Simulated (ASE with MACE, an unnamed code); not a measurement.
# WF6 on H:Ge(100)-2x1: energy and structure

How much energy does this one step of WF6 on H:Ge(100)-2x1 release or cost, and how far does that hang on the level of theory?

Calculated with the unnamed code: Kohn-Sham DFT, PBE+D3(BJ), PAW (set soft_2), plane waves; cutoff 420 eV, fermi-dirac smearing of 0.025 eV (for the slabs). Every cell is relaxed with this functional, then solved at fixed geometry with r2SCAN+D4, PBE and RPBE+D3(BJ). Cutoffs: 420 eV for PBE+D3(BJ), PBE and RPBE+D3(BJ); 500 eV for r2SCAN+D4.

**The cells**

The cell holds 96 atoms: 60 Ge and 36 H. Cell: a = 16.292 Å, b = 12.219 Å, c = 23.953 Å, α = 90.0°, β = 90.0°, γ = 90.0°. It derives from Ge (H:Ge(100)-2x1). The starting structure: Diamond Ge(100), 4 x 3 surface cells, five layers, dimers with one H on each atom, bottom capped by H (lattice constants typed as starting values near PBE's), about 15 Å of vacuum, lower atoms held. Vacuum lies along c. 48 atoms are held.

- WF6 after losing HF on H:Ge(100)-2x1: the H of one Ge-H group replaced by the W fragment of WF6 less one ligand, eased by MACE.

Molecules sit alone in boxes of 11 to 15 Å, at Γ at every level, with a smearing of 0.01 eV.

The input of the single point on the relaxed bare surface:

```yaml
crystal:
  lattice:
    - [16.29174, 0.0, 0.0]
    - [0.0, 12.21881, 0.0]
    - [0.0, 0.0, 23.95266]
  atoms:
    - { symbol: Ge, position: [0.0, 0.0, 0.07887] }
    - { symbol: Ge, position: [0.125, 0.0, 0.13899] }
    - { symbol: Ge, position: [0.125, 0.16667, 0.19345] }
    - { symbol: Ge, position: [0.00589, 0.16667, 0.25604] }
    [... 90 atom lines left out ...]
    - { symbol: H, position: [0.73383, 0.33333, 0.36842] }
    - { symbol: H, position: [0.73383, 0.66667, 0.36842] }
kpoints:
  mp_grid: { grid: [1, 1, 1] }
hamiltonian:
  xc: pbe
  dispersion: d3bj
scf:
  occupations: { method: fermi_dirac, width: 0.025 }
output:
  forces: true
  populations: true
  dos:
    method: { smearing: { sigma: 0.08 } }
    de: 0.1
    projected: { site_lists: { Ge: [Ge], H: [H] } }
  eigenvalues: true
  write_density: true
  write_potential: true
  volumetric_format: npy
```

```
                                cell     formula  k-mesh  relaxation steps  gain on relaxing (eV)  free energy, PBE+D3(BJ) (eV)  Kohn-Sham gap (eV)  time of its runs on this page
                       H:Ge(100)-2x1     Ge60H36   1×1×1                 3                   0.42                   -258267.597                1.24                           24 s
WF6 after losing HF on H:Ge(100)-2x1  Ge60H35WF5   1×1×1                10                   1.08                   -272680.187                0.53                           50 s
                                  HF          HF   1×1×1                 4                   0.04                      -824.207                8.56                           10 s
                                 WF6         WF6   1×1×1                 4                   0.11                    -15237.513                5.30                           13 s
```

The gap is that between the highest filled and lowest empty Kohn-Sham level; a dash marks none computed or no clear gap.

**Reaction energies**

Products less reactants, from the free energies above and their like at the other levels, in eV; negative values release energy:

| change | PBE+D3(BJ) | r2SCAN+D4 | PBE | RPBE+D3(BJ) |
| --- | --- | --- | --- | --- |
| ligand exchange: surface + WF6 → bound fragment + HF | 0.72 | 1.02 | 1.10 | 0.26 |

Worked for the first row at PBE+D3(BJ): (-272680.187) + (-824.207) − (-258267.597) − (-15237.513) = 0.716 eV (from unrounded energies).

**What the relaxations did**

Bonds are pairs closer than 1.18 times the sum of covalent radii; a bond counts as made or broken only if it crosses from under that bound to over 1.3 times, or back. All concern the added atoms.

| cell | bonds to the surface at the end | nearest contact (Å) | made in DFT | broken in DFT | largest move (Å) |
| --- | --- | --- | --- | --- | --- |
| WF6 after losing HF on H:Ge(100)-2x1 | 1 Ge–W | F–H 2.56 | none | none | 1.12 |

**Findings**

The change costs 0.72 eV at PBE+D3(BJ). At the same geometries the levels give 0.26 (RPBE+D3(BJ)) to 1.10 eV (PBE) and the D3 term supplies -0.38 eV of it. The starting surface has a Kohn-Sham gap of 1.24 eV; with WF6 after losing HF on H:Ge(100)-2x1 it falls to 0.53 eV, so the added atoms bring levels into the gap.

Limits: These are static energies with no barriers, zero-point energy or heat. All slabs, the starting one too, were first eased by a machine-learned potential, and one starting arrangement a cell was relaxed; others may lie lower. Only one face is changed, and the cells carry no dipole correction. Levels with D3 or D4 differ in the size of their dispersion terms as well as in the functional. In some runs the program notes that positions were snapped to a detected symmetry, the exchange-correlation potential is rough where the density is thin and the atoms just miss a symmetry operation.

Wall times in the study that this comes from, which may hold more runs than are used here, on shared hosts:

| program | run | level | formula | atoms | k-mesh | cutoff | hardware | runs | wall time |
| --- | --- | --- | --- | --- | --- | --- | --- | --- | --- |
| unnamed code | SCF | PBE+D3(BJ) | Ge5H3 | 96 | 1×1×1 | 420 eV | 1 × NVIDIA H100 80GB HBM3 with 5 threads of AMD EPYC 7R13 (Zen 3) | 1 | 3.2 s |
| unnamed code | relaxation of atoms | PBE+D3(BJ) | various | 2 to 101 | 1×1×1 | 420 eV | 1 × NVIDIA H100 80GB HBM3 with 5 threads of AMD EPYC 7R13 (Zen 3) | 4 | 2.8 to 26 s each |
| unnamed code | SCF and DOS | PBE+D3(BJ) | various | 2 to 101 | 1×1×1 | 420 eV | 1 × NVIDIA H100 80GB HBM3 with 5 threads of AMD EPYC 7R13 (Zen 3) | 4 | 1.6 to 5.7 s each |
| unnamed code | SCF | r2SCAN+D4 | various | 2 to 101 | 1×1×1 | 500 eV | 1 × NVIDIA H100 80GB HBM3 with 5 threads of AMD EPYC 7R13 (Zen 3) | 4 | 1.7 to 9.7 s each |
| unnamed code | SCF | PBE | various | 2 to 101 | 1×1×1 | 420 eV | 1 × NVIDIA H100 80GB HBM3 with 5 threads of AMD EPYC 7R13 (Zen 3) | 4 | 1.9 to 3.1 s each |
| unnamed code | SCF | RPBE+D3(BJ) | various | 2 to 101 | 1×1×1 | 420 eV | 1 × NVIDIA H100 80GB HBM3 with 5 threads of AMD EPYC 7R13 (Zen 3) | 4 | 1.4 to 5.5 s each |

[Logs are printed without paths, hosts, clocks, repeated set-up lines and the standing remarks that a program may print on its own settings, such as how far it seeks lower states.]

[Hosts, paths, dates, database ids (printed as entryN), source tags and the programs' standing remarks are cut or masked in the printed files.]
